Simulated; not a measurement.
**Photoemission of amorphous ZrO2**

How wide do site differences make the core lines of amorphous ZrO2?

Calculated with an electronic-structure code; DFT, LDA, plane-wave PAW, scalar-relativistic; PAW set soft_1.

### Step 1. Starting point

The cell holds 36 atoms: 12 Zr and 24 O. Its edges and angles: a = 7.787 Å, b = 7.787 Å, c = 7.787 Å, α = 90.0°, β = 90.0°, γ = 90.0°. How the cell was made: glass; density 5.2 g/cm³; hottest run set to 3500 K; random start, relaxed, three short dynamics runs, relaxed.

### Step 2. Relaxing the atoms

Random starting positions are first pushed apart, with loose settings.

input.yaml

```yaml
crystal:
  lattice:
    - [7.7870889383, 0.0, 0.0]
    - [0.0, 7.7870889383, 0.0]
    - [0.0, 0.0, 7.7870889383]
  atoms:
    - { symbol: Zr, position: [0.8050029237, 0.8079407897, 0.515325561] }
    - { symbol: Zr, position: [0.2858013801, 0.0539307024, 0.3833688808] }
    - { symbol: Zr, position: [0.4349475522, 0.9741861933, 0.8976776081] }
    - { symbol: Zr, position: [0.8954482394, 0.872195468, 0.0185172177] }
    - { symbol: Zr, position: [0.5070681389, 0.5063850014, 0.2361941284] }
    - { symbol: Zr, position: [0.194025476, 0.3904589138, 0.7979338861] }
    - { symbol: Zr, position: [0.7489706, 0.2788241898, 0.6015629756] }
    - { symbol: Zr, position: [0.9496148682, 0.5990221905, 0.9835003886] }
    - { symbol: Zr, position: [0.9741486861, 0.2120144721, 0.2800505854] }
    - { symbol: Zr, position: [0.9726330316, 0.3189937387, 0.1349303193] }
    - { symbol: Zr, position: [0.9638204348, 0.649427882, 0.2742143752] }
    - { symbol: Zr, position: [0.1330269212, 0.5939715044, 0.3290490989] }
    - { symbol: O, position: [0.3884487164, 0.7018128387, 0.9642227229] }
    - { symbol: O, position: [0.8557941517, 0.9860264197, 0.7727891543] }
    - { symbol: O, position: [0.0476279703, 0.6842920045, 0.622455823] }
    - { symbol: O, position: [0.6031607186, 0.0366285728, 0.6962166726] }
    - { symbol: O, position: [0.238368537, 0.0376456914, 0.6735076951] }
    - { symbol: O, position: [0.4777829931, 0.2161412523, 0.7289616522] }
    - { symbol: O, position: [0.419777774, 0.3708118551, 0.6253861536] }
    - { symbol: O, position: [0.5351099798, 0.348087401, 0.4546794544] }
    - { symbol: O, position: [0.5510222507, 0.1028115704, 0.2332260507] }
    - { symbol: O, position: [0.5299788142, 0.2350323222, 0.0989196881] }
    - { symbol: O, position: [0.2658675587, 0.565794783, 0.0706346075] }
    - { symbol: O, position: [0.0405783468, 0.0688797026, 0.9021887353] }
    - { symbol: O, position: [0.5805902009, 0.0037237571, 0.4097163052] }
    - { symbol: O, position: [0.1041326272, 0.2229745144, 0.5469625391] }
    - { symbol: O, position: [0.3160672952, 0.7076009352, 0.4905548781] }
    - { symbol: O, position: [0.726616316, 0.4675525582, 0.9189754846] }
    - { symbol: O, position: [0.6332754355, 0.2935331097, 0.9413455126] }
    - { symbol: O, position: [0.4821542124, 0.8002574017, 0.2969064457] }
    - { symbol: O, position: [0.3217075629, 0.2516510487, 0.0246277453] }
    - { symbol: O, position: [0.2800546566, 0.3992151882, 0.4808019657] }
    - { symbol: O, position: [0.5186185571, 0.7474962474, 0.1172322387] }
    - { symbol: O, position: [0.5179531757, 0.7984800559, 0.5740983435] }
    - { symbol: O, position: [0.436547379, 0.7465659379, 0.745223542] }
    - { symbol: O, position: [0.7795998563, 0.5104736427, 0.4214500503] }
kpoints:
  mp_grid: { grid: [1, 1, 1] }
scf:
  occupations: { method: fermi_dirac, width: 0.1 }
  n_extra_bands: 24
hamiltonian:
  xc: lda
  pseudopotentials: { kind: paw, paw: { folder: soft_1 }, xc_functional: pbe }
output:
  forces: true
basis:
  ecutwfc: 320
relax:
  f_tol: 0.2
  max_steps: 25
```

Launch:

```console
$ dft run input.yaml --threads 8 --pin off --max-ram 23552MiB --backend cpu --events-out ev --progress --plain --runs-dir out
```

Numbers of over 12 decimals in the logs are rounded to 6 here.

What it wrote:

```text
Warning: basis.ecutwfc = 320 eV is below the records' recommended 420 eV, and the density's cutoff is lower with it unless basis.ecutrho_ratio is high enough to keep the records' density cutoff: compare with a run at a higher cutoff
scf.n_extra_bands = 24 over 144 filled bands (N_el = 288.0): the run solves 168 bands
Engine: dft, x86_64-unknown-linux-gnu
Pseudopotentials: kind: paw
Pseudopotential: Zr, paw, valence charge 12, recommended cutoff 420 eV (normal), soft_1/Zr.paw
Pseudopotential: O, paw, valence charge 6, recommended cutoff 420 eV (normal), soft_1/O.paw
Functional definition: SPW92
  exchange = slater_x
  correlation = pw_c
Crystal: 36 atoms, lattice volume = 472.199 Å³
Basis set: ecut = 320 eV, 6187 PW (Γ)
Bands: 168, of which v1, the nominal top of the filled ones, is band 144 counted from 1 (143 counted from 0)
Symmetry: 1 space group operations
Space group: P1 (ITA 1), of the structure as read, at distance tolerance 7.8e-5 Å
k-points: 1
Non-local potential: Zr, projectors of the file, l = 0: 3, l = 1: 2, l = 2: 2, l = 3: 1
Non-local potential: O, projectors of the file, l = 0: 2, l = 1: 2, l = 2: 1
PAW form: soft (Blöchl's): semilocal exchange-correlation on the pseudo side does not see the compensation charge
PAW frozen core: Zr, regenerated for the run's functional, and the local potential with it (the file was generated under x = pbe(κ = 0.804, μ = 0.219515), c = pbe(β = 0.066725))
PAW frozen core: O, regenerated for the run's functional, and the local potential with it (the file was generated under x = pbe(κ = 0.804, μ = 0.219515), c = pbe(β = 0.066725))
PAW one-centre angular grid: Zr, 590 points (default); XC on 64 Gauss nodes
PAW one-centre angular grid: O, 110 points (default); XC on 64 Gauss nodes
Initial density: superposition of atomic densities (chi_scale 0.1, normalization cell, long waves of neutral atoms (reshape's long-wave potential 2.20 eV rms, cloud 2.41 Å wide))
Initial wavefunctions: pseudopotential atomic-orbital guess
Functional: x = slater, c = lda
SCF iter   1: F=—  HF=-62484.392156 eV  |F-HF|=—  |Δ(HF+E_count)|=         —  Δρ=4.44e-1  dr2=4.24e3  ethr=3.10e-3  ⟨swp⟩=9.0  Hψ=1054  notcnv=0
preconditioner: auto → Resta (q_TF=auto, 2.512 Å⁻¹)  ε∞=8.4  [insulator: Δε(μ)=0.292 eV  Ē_g=8.678 eV  σ=0.100 eV  W_gap=0.50  n_scr=122 (ndim 8)  ℏωp=23.7 eV  f_vac=0.009  D(μ)=18.78/eV (n_scr^D=170)  ε∞_Penn≈8.4]
SCF iter   2: F=—  HF=-62148.926138 eV  |F-HF|=—  |Δ(HF+E_count)|=    3.35e2  Δρ=1.31e-1  dr2=1.80e2  ethr=3.10e-3  ⟨swp⟩=9.0  Hψ=810  notcnv=0  defer=12
preconditioner: auto → Kerker (q_TF=auto, 2.512 Å⁻¹)  [metal: Δε(μ)=0.224 eV  Ē_g=9.297 eV  σ=0.100 eV  W_gap=0.41  n_scr=122 (ndim 8)  ℏωp=24.4 eV  f_vac=0.005  D(μ)=17.85/eV (n_scr^D=146)]
[...]
relax step   5: F+E_penalty+E_count = -62226.88998399 eV  Δ(F+E_penalty+E_count) = -1.019e1 eV  max|allowed force component| = 3.935e0 eV/Å  Δτ_max = 0.1951 Å  (10 SCF iters, dr2 threshold 1.00e-4 eV, accepted)
relax step  10: F+E_penalty+E_count = -62258.45235009 eV  Δ(F+E_penalty+E_count) = -4.884e0 eV  max|allowed force component| = 2.755e0 eV/Å  Δτ_max = 0.1952 Å  (9 SCF iters, dr2 threshold 1.00e-4 eV, accepted)
relax step  15: F+E_penalty+E_count = -62274.18387120 eV  Δ(F+E_penalty+E_count) = -2.404e0 eV  max|allowed force component| = 2.842e0 eV/Å  Δτ_max = 0.2000 Å  (9 SCF iters, dr2 threshold 1.00e-4 eV, accepted)
relax step  20: F+E_penalty+E_count = -62285.85073073 eV  Δ(F+E_penalty+E_count) = -1.758e0 eV  max|allowed force component| = 2.630e0 eV/Å  Δτ_max = 0.1949 Å  (7 SCF iters, dr2 threshold 1.00e-4 eV, accepted)
relax step  25: F+E_penalty+E_count = -62292.51606003 eV  Δ(F+E_penalty+E_count) = -1.023e0 eV  max|allowed force component| = 8.080e-1 eV/Å  Δτ_max = 0.1953 Å  (13 SCF iters, accepted)
Step failed. What follows is not a result of the run: it is the report of the last solve that finished, which converged after 13 SCF iterations.
Free energy (F): -62292.516060 eV
Harris-Foulkes:  -62292.516060 eV  (|F-HF|=1.49e-8)
Internal energy: -62292.307394 eV  (E = F + TS)
E sigma→0 (E₀):  -62292.411727 eV
Entropy (-TS):   -0.208666 eV (-5.796 meV/atom)
Fermi energy:    11.219392 eV
--- Per-component energies (eV) ---
  E_band       = -1660.937427
  E_kinetic    = 7877.807124
  E_local      = -17847.030926  (includes V_loc(G=0)·N_el)
  E_nonlocal   = 2191.551697
  E_hartree    = 6355.877604
  E_xc         = -3551.331791
  E_vxc        = -4386.758967  (∫ρ·V_xc dr)
  E_paw        = -37926.564475  (= ΣΔE_a)
  E_vpaw       = -2208.311939  (= ΣTr[D̂ρ^β])
  E_aug_tail   = 0.051321  (compensation charges beyond the density's cutoff)
  E_ewald      = -19399.438864
  E_core_change = 6.770917  (= ΣΔE_core)
  E_smearing   = -0.208666  (= −TS)
  E_closure    = -0.000000  (closes the sum)
  Σ components = -62292.516060   (vs F -62292.516060, Δ=0.00e0)
--- Forces (eV/Å), atoms counted from 1 ---
  atom   1  Zr     0.04411099    -0.00073121     0.21601115
  atom   2  Zr    -0.08056060    -0.11999177    -0.09613039
  atom   3  Zr     0.06323608     0.27457316    -0.17163739
  atom   4  Zr     0.55095521     0.54233333     0.22738887
  atom   5  Zr     0.43799092     0.31203951    -0.09629109
  atom   6  Zr    -0.48654112     0.07294699     0.29062536
  atom   7  Zr     0.30607238    -0.31361180    -0.12925549
  atom   8  Zr    -0.08198056    -0.20239008     0.27306328
[...]
atom  33  O      0.07457117    -0.08885865    -0.15675924
  atom  34  O     -0.36469295     0.15432521     0.41149764
  atom  35  O      0.34447669    -0.06477271    -0.32598008
  atom  36  O     -0.05801056     0.05631398     0.03679214
  max |Σ_I F_I| component: 3.89e-5 eV/Å
End of that report.
Error: geometry relaxation did not converge after 25 steps: max|allowed force component| = 8.08e-1 eV/Å (threshold 2.0e-1). Raise `relax.max_steps` over both its present limit and 25, loosen `relax.f_tol`, or start from a geometry closer to equilibrium. Where this run's directory can be resumed (`checkpoint.write`), a resume goes on for up to `relax.max_steps` more
```

Wall time 27 s (8 threads of Intel Xeon 6975P-C (Granite Rapids), shared host); peak memory 0.52 GiB.

The run stopped without converging, so none of its numbers is a property of the system.

The program's message: “Error: geometry relaxation did not converge after 25 steps: max|allowed force component| = 8.08e-1 eV/Å (threshold 2.0e-1). Raise `relax.max_steps` over both its present limit and 25, loosen `relax.f_ …”

(Continued in part 2 of 7.)

[Logs are printed without paths, hosts, clocks, repeated set-up lines and the standing remarks that a program may print on its own settings, such as how far it seeks lower states.]

[Hosts, paths, dates, database ids (printed as entryN), source tags and the programs' standing remarks are cut or masked in the printed files.]

[Maps of the electrostatic potential energy from the program leave out the sawtooth potential of an applied field or a dipole correction, so their vacuum need not be flat; work functions include it.]
